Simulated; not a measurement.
# (GaAs)3(InP)1 [001] superlattice, started as zinc blende: phonon inputs changed, part 2 of 2

Aim: a phonon run on (GaAs)3(InP)1 [001] superlattice, started as zinc blende at the usual settings, then tests of other inputs against it.

DFT PBEsol, scalar-relativistic, plane waves, PAW.

So far: Set-up; Zone-centre response.

The structure was built from a prototype and need not be the compound's stable phase.

In doubt: the program warns that the response may not be converged on this k-mesh, which bears on the force constants and all frequencies.

## 2. Zone-centre response (continued)

Without the LO-TO term. Patterns of degenerate modes are one choice out of their space. The modes at Γ (shares of kinetic energy by element, %):

```
mode  frequency (cm⁻¹)  symmetry  As %  Ga %  In %  P %
   1               0.0  acoustic    39    36    20    5
   2               0.0  acoustic    39    36    20    5
   3               0.0  acoustic    39    36    20    5
   4              54.2        B1    36    18    46    1
   5              58.0        B2    25    31    37    7
   6              66.7        B1    39    58     0    3
   7              67.1        B2    37    40    20    3
   8              72.3        B2    41    51     7    1
   9              78.2        B1    13    71     0   16
  10             119.9        A1    42    23    35    1
  11             132.7        A1    37    49     7    7
  12             213.3        A1    28    43    28    0
  13             219.3        B1    66     0    33    0
  14             227.0        A1    59    36     0    5
  15             245.4        B2    56    44     0    0
  16             245.7        B1    56    44     0    0
  17             247.1        B2    53    46     0    0
  18             254.9        B1    51    48     0    0
  19             255.1        B2    49    50     0    0
  20             260.9        A1    46    50     2    1
  21             264.2        A1    48    49     3    0
  22             313.3        B2     0     1    15   84
  23             322.7        B1     0    25     0   75
  24             334.6        A1     1    14     5   80
```

Displacements in mode 4 (54.2 cm⁻¹), the largest set to 1:
```
As1  0.51 -0.51  0.00
As2  0.49 -0.49  0.00
As3 -0.83  0.83  0.00
Ga4  0.35 -0.35  0.00
Ga5  0.55 -0.55  0.00
Ga6  0.46 -0.46  0.00
In7 -1.00  1.00  0.00
P8   0.24 -0.24  0.00
```

Displacements in mode 5 (58.0 cm⁻¹), the largest set to 1:
```
As1  0.31  0.31  0.00
As2 -0.44 -0.44  0.00
As3 -0.84 -0.84  0.00
Ga4  0.44  0.44  0.00
Ga5 -0.38 -0.38  0.00
Ga6 -1.00 -1.00  0.00
In7  0.99  0.99  0.00
P8   0.83  0.83  0.00
```

Before it was imposed, the acoustic sum rule was missed by 6.9e-5 eV/Å² and the charge sum rule by 0.074 e. The charge miss is large and points to the mesh or the basis. The lowest optical mode is real, 54.2 cm⁻¹.

The log warns of the k mesh: “the force constants stand on the 8×8×4 k-mesh, whose period is 7.26 times the interband length at k = (0.0000, 0.0000, 0.0000), direct gap 0.305 eV, under 14: take them and everything formed from them as unconverged”.

## 3. Test: Raman by displacements

The change under test: Raman by displacements. Against the base run the input also has a cap on SCF iterations.

input.yaml

```yaml
crystal:
  lattice:
    - [2.8556904395, 2.8556904395, 0.0]
    - [-2.8471102826, 2.8471102826, 0.0]
    - [0.0, 0.0, 11.4609364158]
  atoms:
    - { symbol: As, position: [0.5, 0.0, 0.1252006823] }
    - { symbol: As, position: [1.0, 0.5, 0.3701312283] }
    - { symbol: As, position: [0.5, 0.0, 0.6140840824] }
    - { symbol: Ga, position: [0.0, 0.0, 0.0029083117] }
    - { symbol: Ga, position: [0.5, 0.5, 0.2477591259] }
    - { symbol: Ga, position: [0.0, 0.0, 0.4930633333] }
    - { symbol: In, position: [0.5, 0.5, 0.7567991024] }
    - { symbol: P, position: [1.0, 0.5, 0.8900541338] }
kpoints:
  mp_grid: { grid: [8, 8, 4] }
hamiltonian:
  xc: pbesol
scf:
  occupations: { method: fixed }
  max_iter: 60
output:
  eigenvalues: true
phonons:
  method: fd
  dielectric: true
  rigid_motions: translations
  supercell: [1, 1, 1]
  raman: true
```

Launch:

```console
$ dft run input.yaml --threads 4 --pin off --max-ram 14336MiB --backend cpu --events-out ev --progress --plain --runs-dir out
```

Numbers of over 12 decimals in the logs are rounded to 6 here.

Log:

```text
Error: invalid value for `phonons.raman`: set with method: fd — Raman tensors are formed of the response to a field inside a basis, which finite displacements do not solve; remove raman or use method: dfpt
```

Elapsed: 0.03 s, on 4 threads of Arm Neoverse N1, shared host; peak memory 0.031 GiB.

The input was rejected at the start.

The program's message: “Error: invalid value for `phonons.raman`: set with method: fd — Raman tensors are formed of the response to a field inside a basis, which finite displacements do not solve; remove raman or use method: …”

The fault put into the input: Raman tensors asked of finite displacements.

## 4. Results

```yaml
highest_optical_mode_at_the_zone_centre_no_lo_to_term_base: 335 cm⁻¹
lowest_optical_zone_centre_mode_base: 54.2 cm⁻¹
```

In words: With Raman by displacements the run was refused at the start: Raman tensors asked of finite displacements. With the field response the log warns that the k mesh is coarse for the force constants too, so the frequencies may not be converged. In at least one run the field response is not settled by the k meshes in reach, so its dielectric tensor, Born charges and longitudinal modes are rough. The starting cell was built on a prototype and not taken from a measurement, so the phase need not exist. These are harmonic frequencies at zero temperature: anharmonic shifts, linewidths and thermal expansion are left out.

[Logs are printed without paths, hosts, clocks, repeated set-up lines and the standing remarks that a program may print on its own settings, such as how far it seeks lower states.]

[Hosts, paths, dates, database ids (printed as entryN), source tags and the programs' standing remarks are cut or masked in the printed files.]
